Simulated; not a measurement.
# Calculated records

### H-type MoTe2 bilayer (3R stacking) in a perpendicular field

The cell holds 6 atoms: 4 Te and 2 Mo. Its edges and angles: a = 3.548 Å, b = 3.548 Å, c = 28.749 Å, α = 90.0°, β = 90.0°, γ = 120.0°. Regions: layer 1: 2H-MoTe2, 3 atoms (2 Te and 1 Mo); layer 2: 2H-MoTe2, 3 atoms (2 Te and 1 Mo). Vacuum lies along c.

```xyz
6
Lattice="3.5476 0.0000 0.0000 -1.7738 3.0723 0.0000 0.0000 0.0000 28.7494" Properties=species:S:1:pos:R:3
Te    0.0000    2.0482    9.0000
Mo    0.0000    0.0000   10.7920
Te    0.0000    2.0482   12.5827
Te    1.7738    1.0241   16.1664
Mo    0.0000    2.0482   17.9588
Te    1.7738    1.0241   19.7494
```

| Quantity | Value |
| --- | --- |
| method | plane-wave DFT, r2SCAN-D4, built-in PAW (and 9 further levels or steps) |
| program | unnamed code |
| settings of one run | cutoff 500 eV, 18×18×1 k-mesh, smearing width 0.02585 eV, 2 layers, stack H-type MoTe2 bilayer (3R stacking), PAW set soft 2 |
| cost | 16 runs, 17 min in all on 4 threads of Arm Neoverse V1, shared host (the runs of this entry) |
| notes | The program’s warnings: xc potential rough in thin density. Across the functionals the thickness runs from 12.45 to 12.65 Å; those runs use a coarser k-mesh, so they are to be compared with each other. Semilocal functionals give gaps that are too small, and excitons are not included. Spin-orbit coupling is left out, which matters for the bands of elements this heavy. |
| gap without field | 1.10 eV |
| ionisation energy, upper face | 4.99 eV |
| electron affinity, upper face | 3.89 eV |
| step between the vacuum levels | -0.0505 eV |
| equivalent conductor thickness, atoms held | 12.5 Å |
| equivalent conductor thickness, LDA | 12.6 Å |
| equivalent conductor thickness, PBE | 12.6 Å |
| equivalent conductor thickness, r2SCAN | 12.5 Å |
| equivalent conductor thickness, HSE06 | 12.5 Å |

The induced dipole equals that of a perfect conductor 12.50 Å thick, while the outer atoms lie 10.75 Å apart; an out-of-plane ε follows only once a thickness t is chosen, by 1 − 1/ε = 12.50 Å / t. The two faces differ: the vacuum level above lies 0.05 eV lower than the one below.

[Logs are printed without paths, hosts, clocks, repeated set-up lines and the standing remarks that a program may print on its own settings, such as how far it seeks lower states.]

[Hosts, paths, dates, database ids (printed as entryN), source tags and the programs' standing remarks are cut or masked in the printed files.]

[Maps of the electrostatic potential energy from the program leave out the sawtooth potential of an applied field or a dipole correction, so their vacuum need not be flat; planar profiles and work functions include it.]
